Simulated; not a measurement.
**SrHfTe3 (built on the sites of a database entry of SrHfO3): from the cell to its phonons**

It takes space group Pm-3m (No. 221, cubic). Conventional cell: a = 5.538 Å, b = 5.538 Å, c = 5.538 Å, α = 90.00°, β = 90.00°, γ = 90.00°. Sr has 12 Te at 3.92 Å nearest. Nearest to Hf lie 6 Te at 2.77 Å. Te has 2 Hf at 2.77 Å and 4 Sr at 3.92 Å nearest. Farther neighbours and most contacts between anions are not listed.

* method: DFT PBEsol, scalar-relativistic, plane waves, norm-conserving pseudopotentials
* program: unnamed code
* settings of one run: cutoff 1120 eV, 6×6×6 k-mesh, 2×2×2 q-mesh, Methfessel-Paxton occupations, smearing width 0.2 eV, PAW set nc
* cost: 5 runs, 13 min in all on 8 threads of Arm Neoverse V2, shared host (the runs of this entry)
* notes: The structure was built from a prototype and need not be the compound’s stable phase. The program’s warnings: eigensolver not converged and vibrations at or below zero. With no gap, or one that is small against the smearing, the frequencies hang on the k mesh and the smearing, most of all near Kohn anomalies. A semilocal functional can close a gap that the real compound would have, so the metallic treatment may be an artefact of the level. Spin-orbit coupling is left out, which can matter for the heavy elements here. A phonon run warned that its eigensolver left some bands unconverged in a pass. The starting cell was built on a prototype and not taken from a measurement, so the phase need not exist. These are harmonic frequencies at zero temperature: anharmonic shifts, linewidths and thermal expansion are left out.
* space group after relaxation (within 0.01 Å): Pm-3m
* volume per atom: 34.0 Å³
* electronic character: no gap on this mesh
* highest optical mode at the zone centre (no LO-TO term): 191 cm⁻¹
* lowest optical zone-centre mode: -58.5 cm⁻¹
* lowest mode on the q mesh (acoustic modes at Γ apart): -72.1 cm⁻¹
* highest frequency on the path or at a solved wavevector: 209 cm⁻¹
* imaginary modes on the 2×2×2 q mesh: yes

Modes are clearly imaginary (beyond 10i cm⁻¹) at 4 of the 4 irreducible wavevectors, most at q = (-0.5, -0.5, -0.5) (72.1i cm⁻¹), so this structure is not a minimum of the energy. The optical modes at Γ span -59 to 191 cm⁻¹ (negative means imaginary).

[Hosts, paths, dates, database ids (printed as entryN), source tags and the programs' standing remarks are cut or masked in the printed files.]
